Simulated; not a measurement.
# Calculated records

### Simulated STM of W(100)-(3x1)-O, bridge site

The cell holds 16 atoms: 15 W and 1 O. Its edges and angles: a = 9.480 Å, b = 3.160 Å, c = 25.026 Å, α = 90.0°, β = 90.0°, γ = 90.0°. Vacuum lies along c.

- method: plane-wave DFT, PBE, built-in PAW; Tersoff-Hamann images (and 1 further level or step)
- program: unnamed code
- settings of one run: cutoff 420 eV, 8×20×1 k-mesh, Fermi-Dirac occupations, smearing width 0.05 eV, surface W(100)-(3x1)-O, bridge site, biases (-0.3, -1, -2, 0.3, 1, 2) V, heights (3.5) Å, PAW set soft 2
- cost: 4 runs, 13 min in all on 4 threads of Arm Neoverse V2, shared host (the runs of this entry)
- notes: The program’s warnings: xc potential rough in thin density. The in-plane cell was held at the value typed in, not relaxed. Spin-orbit coupling is left out, which matters for the bands of elements this heavy.
- work function: 4.54 eV
- filled states, sample bias -0.3 V, setpoint the mean density at 3.5 Å: corrugation 0.78 Å, highest 1.6 Å off the nearest upper atom (W)
- filled states, sample bias -1 V, setpoint the mean density at 3.5 Å: corrugation 0.90 Å, highest 1.6 Å off the nearest upper atom (W)
- filled states, sample bias -2 V, setpoint the mean density at 3.5 Å: corrugation 0.70 Å, highest 1.6 Å off the nearest upper atom (W)
- empty states, sample bias +0.3 V, setpoint the mean density at 3.5 Å: corrugation 1.4 Å, highest 1.6 Å off the nearest upper atom (W)
- empty states, sample bias +1 V, setpoint the mean density at 3.5 Å: corrugation 1.5 Å, highest over W
- empty states, sample bias +2 V, setpoint the mean density at 3.5 Å: corrugation 1.3 Å, highest over W

The bright spots lie over a site between the upper atoms in the filled states and over a site between the upper atoms or, by bias and height, over W in the empty states, with corrugations from 0.70 to 1.5 Å. Between 3 and 5 Å the density falls as exp(−2κz) with κ from 1.06 to 1.22 Å⁻¹, so the current drops by a factor of 8.3 to 11 per ångström.

[Hosts, paths, dates, database ids (printed as entryN), source tags and the programs' standing remarks are cut or masked in the printed files.]
